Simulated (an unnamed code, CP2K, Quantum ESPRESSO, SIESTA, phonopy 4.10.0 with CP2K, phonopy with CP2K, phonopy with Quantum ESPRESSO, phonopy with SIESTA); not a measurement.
# SnO2 (P-3m1): modes at Γ in several programs, part 2 of 2

Wanted: relaxed cell and Γ modes of SnO2 (P-3m1), from more than one program.

Quantum ESPRESSO 7.5; DFT LDA, scalar-relativistic, plane waves, PseudoDojo norm-conserving pseudopotentials (first level; the others are named where they enter).

So far, highest optical zone-centre mode (no LO-TO term) (cm⁻¹): step 5 (force constants by phonopy, Quantum ESPRESSO LDA (own cell)) 541; step 8 (from forces to phonons, SIESTA LDA TZP) 557.

### 11. Forces on displaced atoms, CP2K LDA DZVP-MOLOPT-SR-GTH

forces.py

```python
import os
import numpy as np
from ase.io import read, write
from ase.units import Rydberg
from ase.calculators.cp2k import CP2K
from glob import glob

INP = '''&FORCE_EVAL
 &DFT
  &XC
   &XC_FUNCTIONAL PADE
   &END
  &END
  &MGRID
   REL_CUTOFF 60
  &END
  &QS
   EPS_DEFAULT 1E-12
  &END
  &KPOINTS
   SCHEME MONKHORST-PACK 9 9 1
   GAMMA_CENTERED T
  &END
  &SCF
   EPS_SCF 2E-8
   SCF_GUESS ATOMIC
   ADDED_MOS 8
   &DIAGONALIZATION
   &END
   &MIXING
    METHOD BROYDEN_MIXING
    ALPHA 0.2
    NBUFFER 10
   &END
   &SMEAR
    METHOD FERMI_DIRAC
    ELECTRONIC_TEMPERATURE 300
   &END
  &END
 &END
&END'''

def calculator(label):
    return CP2K(command='mpirun -n 2 cp2k.psmp -s', label=label, xc=None, basis_set='DZVP-MOLOPT-SR-GTH', basis_set_file='BASIS_MOLOPT',
                potential_file='GTH_POTENTIALS', pseudo_potential='GTH-PADE', cutoff=1200 * Rydberg, max_scf=200,
                stress_tensor=False, print_level='MEDIUM', inp=INP)

forces = []
for name in sorted(glob('POSCAR-*')):
    atoms = read(name, format='vasp')
    atoms.calc = calculator(name.replace('POSCAR', 'disp'))
    forces.append(atoms.get_forces())
    print(name, 'energy', round(atoms.get_potential_energy(), 6), 'eV  largest force', round(float(abs(forces[-1]).max()), 5), 'eV/A', flush=True)
    atoms.calc.close()
np.save('forces.npy', np.array(forces))
```

POSCAR

```
Sn O 
 1.0000000000000000
     3.1753429978470087    0.0000000000000000    0.0000000000000000
    -1.5876714989235043    2.7499277018645456    0.0000000000000000
     0.0000000000000000    0.0000000000000000   20.0000000000000000
 Sn  O  
   1   2
Direct
  0.0000000000000000  0.0000000000000000  0.5000000000000000
  0.3333333333333333  0.6666666666666666  0.5490614000000001
  0.6666666666666666  0.3333333333333333  0.4509386000000000
```

displace.py

```python
import phonopy
from phonopy.interface.calculator import read_crystal_structure, write_supercells_with_displacements

cell, info = read_crystal_structure('POSCAR', interface_mode='vasp')
ph = phonopy.Phonopy(cell, supercell_matrix=[1, 1, 1], primitive_matrix='P')
ph.generate_displacements(distance=0.02)
write_supercells_with_displacements('vasp', ph.supercell, ph.supercells_with_displacements)
ph.save('phonopy_disp.yaml')
print(len(ph.supercells_with_displacements), 'displaced supercells of', len(ph.supercell), 'atoms')
```

Started as:

```
$ python displace.py
$ python forces.py
```

Worked out from the results:

* net force left over, by displaced cell: 7.00e-5, 0.00543, 0.00654 eV/Å

The largest force components lie between 0.27 and 0.53 eV/Å.

### 12. From forces to phonons, CP2K LDA DZVP-MOLOPT-SR-GTH

phonons.py

```python
import numpy as np
import phonopy

ph = phonopy.load('phonopy_disp.yaml', produce_fc=False, is_nac=False)
f = np.load('forces.npy')
ph.forces = f - f.mean(axis=1, keepdims=True)
ph.produce_force_constants()
ph.symmetrize_force_constants()
ph.run_qpoints([[0, 0, 0]])
print('THz', np.round(ph.qpoints.frequencies[0], 3))
ph.set_irreps([0, 0, 0], degeneracy_tolerance=0.05)
ph.show_irreps()
```

Started as:

```
$ python phonons.py
```

Worked out from the results:

* highest optical zone-centre mode (no LO-TO term): 539.9 cm⁻¹
* lowest optical zone-centre mode: 397.8 cm⁻¹

No LO-TO term; unit eigenvectors of the mass-weighted matrix. The modes at Γ (shares of kinetic energy by element, %):

| mode | frequency (cm⁻¹) | Sn % | O % |
| --- | --- | --- | --- |
| 1 | 0.0 | 79 | 21 |
| 2 | 0.0 | 79 | 21 |
| 3 | 0.0 | 79 | 21 |
| 4 | 397.8 | 21 | 79 |
| 5 | 397.8 | 21 | 79 |
| 6 | 466.3 | 0 | 100 |
| 7 | 466.3 | 0 | 100 |
| 8 | 490.9 | 0 | 100 |
| 9 | 539.9 | 21 | 79 |

Displacements in mode 4 (397.8 cm⁻¹), the largest set to 1:
```
Sn1  0.03 -0.27  0.00
O2  -0.10  1.00  0.00
O3  -0.10  1.00  0.00
```

Displacements in mode 7 (466.3 cm⁻¹), the largest set to 1:
```
Sn1  0.00  0.00  0.00
O2   0.13  1.00  0.00
O3  -0.13 -1.00  0.00
```

The highest optical mode goes from 540.5 cm⁻¹ in the first level to 539.9 cm⁻¹ in the same cell.

### 13. The two compared: Quantum ESPRESSO LDA PseudoDojo 72 (own cell) and CP2K LDA DZVP-MOLOPT-SR-GTH 1200

Modes are paired by rank here, not by symmetry.

Worked out from the results:

```yaml
root_mean_square_difference: 11.52 cm⁻¹
largest_difference: 19.07 cm⁻¹
```

Mode numbers are those of the first run; the acoustic modes at Γ are left out. Frequencies side by side, by row:

| q (reciprocal lattice) | mode | Quantum ESPRESSO LDA PseudoDojo 72 (own cell) (cm⁻¹) | CP2K LDA DZVP-MOLOPT-SR-GTH 1200 (cm⁻¹) |
| --- | --- | --- | --- |
| 0 0 0 | 4 | 416.9 | 397.8 |
| 0 0 0 | 5 | 416.9 | 397.8 |
| 0 0 0 | 6 | 461.4 | 466.3 |
| 0 0 0 | 7 | 461.4 | 466.3 |
| 0 0 0 | 8 | 495.3 | 490.9 |
| 0 0 0 | 9 | 540.5 | 539.9 |

The largest difference on the solved modes is 19.1 cm⁻¹, 3.5 % of the first level's highest frequency, between 417 and 398 cm⁻¹ as paired by rank.

### 14. All levels side by side

Results are set side by side.

Optical modes at the zone centre, no LO-TO term. Levels:

| level | volume (Å³/atom) | highest (cm⁻¹) | median (cm⁻¹) | lowest optical (cm⁻¹) | imaginary modes |
| --- | --- | --- | --- | --- | --- |
| Quantum ESPRESSO LDA PseudoDojo 72 (own cell) | 58.21 | 540.5 | 461.4 | 416.9 | 0 |
| SIESTA LDA TZP | 58.21 | 557.1 | 460.6 | 422 | 0 |
| CP2K LDA DZVP-MOLOPT-SR-GTH 1200 | 58.21 | 539.9 | 466.3 | 397.8 | 0 |

The highest mode spans 539.9 to 557.1 cm⁻¹ over the rows.

### 15. What came out

- space group after relaxation: P-3m1
- highest and lowest optical mode, Quantum ESPRESSO LDA PseudoDojo 72 (own cell): 540 and 417 cm⁻¹
- highest and lowest optical mode, SIESTA LDA TZP: 557 and 422 cm⁻¹
- highest and lowest optical mode, CP2K LDA DZVP-MOLOPT-SR-GTH 1200: 540 and 398 cm⁻¹
- highest optical zone-centre mode (no LO-TO term) (first level): 540.5 cm⁻¹

What this shows: With Quantum ESPRESSO LDA the optical modes of SnO2 at the zone centre run from 417 to 541 cm⁻¹, so it is stable at Γ. In the first level's cell, SIESTA LDA TZP misses Quantum ESPRESSO LDA PseudoDojo 72 by 1.4 %, and CP2K LDA DZVP-MOLOPT-SR-GTH 1200, the farthest, misses it by 2.1 % of its highest frequency (root mean square). SIESTA LDA TZP and CP2K LDA DZVP-MOLOPT-SR-GTH 1200 stand 3.0 % apart by the same measure. Where modes are paired by rank, a crossing of modes can hide larger changes than these shares show. No row of the table has an imaginary mode at the zone centre; other wavevectors were not solved. These are harmonic frequencies at zero temperature: anharmonic shifts and linewidths and thermal expansion are left out. The sheet is repeated along c with vacuum between and no cut of the Coulomb interaction. The unnamed code's run uses PAW files made for PBE under another functional. The sheet was typed on a prototype.

[Host names and launcher messages were left out of these logs when they were recorded.]

[Logs are printed without paths, hosts, clocks, repeated set-up lines and the standing remarks that a program may print on its own settings, such as how far it seeks lower states.]

[Hosts, paths, dates, database ids (printed as entryN), source tags and the programs' standing remarks are cut or masked in the printed files.]
